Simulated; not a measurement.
Computed results, one entry a study.

**LiZnI3 (model cell, started as cubic perovskite with Zn in the octahedra): from the cell to its phonons**

Symmetry: Pm-3m, No. 221, cubic system. Conventional cell: a = 5.567 Å, b = 5.567 Å, c = 5.567 Å, α = 90.00°, β = 90.00°, γ = 90.00°. Nearest to Li lie 12 I at 3.94 Å. Nearest to Zn lie 6 I at 2.78 Å. I has 2 Zn at 2.78 Å nearest. Farther neighbours and most contacts between anions are not listed.

```
Li Zn I
1.0
     5.56719    0.00000    0.00000
     0.00000    5.56719    0.00000
     0.00000    0.00000    5.56719
Li Zn I
1 1 3
Direct
  0.00000 0.00000 0.00000
  0.50000 0.50000 0.50000
  0.50000 0.50000 0.00000
  0.50000 0.00000 0.50000
  0.00000 0.50000 0.50000
```

```yaml
method: DFT PBEsol, scalar-relativistic, plane waves, PAW; PAW set soft_1
program: unnamed code
settings_of_one_run: cutoff 420 eV, 6×6×6 k-mesh, 2×2×2 q-mesh, Methfessel-Paxton occupations, smearing width 0.2 eV, PAW set soft 1
cost: 2 runs, 6.3 min in all on 4 threads of Arm Neoverse V1, shared host (the runs of this entry)
notes: The structure was built from a prototype and need not be the compound’s stable phase. The program’s warnings: vibrations at or below zero. With no gap, or one that is small against the smearing, the frequencies hang on the k mesh and the smearing, most of all near Kohn anomalies. Spin-orbit coupling is left out, which can matter for the heavy elements here. The PAW files were made for PBE and serve the other functionals too. The starting cell was built on a prototype and not taken from a measurement, so the phase need not exist. These are harmonic frequencies at zero temperature: anharmonic shifts, linewidths and thermal expansion are left out.
space_group_within_0p01_a: Pm-3m
volume_per_atom: 34.5 Å³
electronic_character: no gap on this mesh
highest_optical_mode_at_the_zone_centre_no_lo_to_term: 112 cm⁻¹
lowest_optical_zone_centre_mode: -171 cm⁻¹
lowest_mode_on_the_q_mesh_acoustic_modes_at_gamma_apart: -171 cm⁻¹
highest_frequency_on_the_path_or_at_a_solved_wavevector: 144 cm⁻¹
imaginary_modes_on_the_2x2x2_q_mesh: yes
```

Modes are clearly imaginary (beyond 10i cm⁻¹) at 4 of the 4 irreducible wavevectors, most at Γ (170.6i cm⁻¹), so this structure is not a minimum of the energy. The optical modes at Γ span -171 to 112 cm⁻¹ (negative means imaginary).

[Logs are printed without paths, hosts, clocks, repeated set-up lines and the standing remarks that a program may print on its own settings, such as how far it seeks lower states.]

[Hosts, paths, dates, database ids (printed as entryN), source tags and the programs' standing remarks are cut or masked in the printed files.]
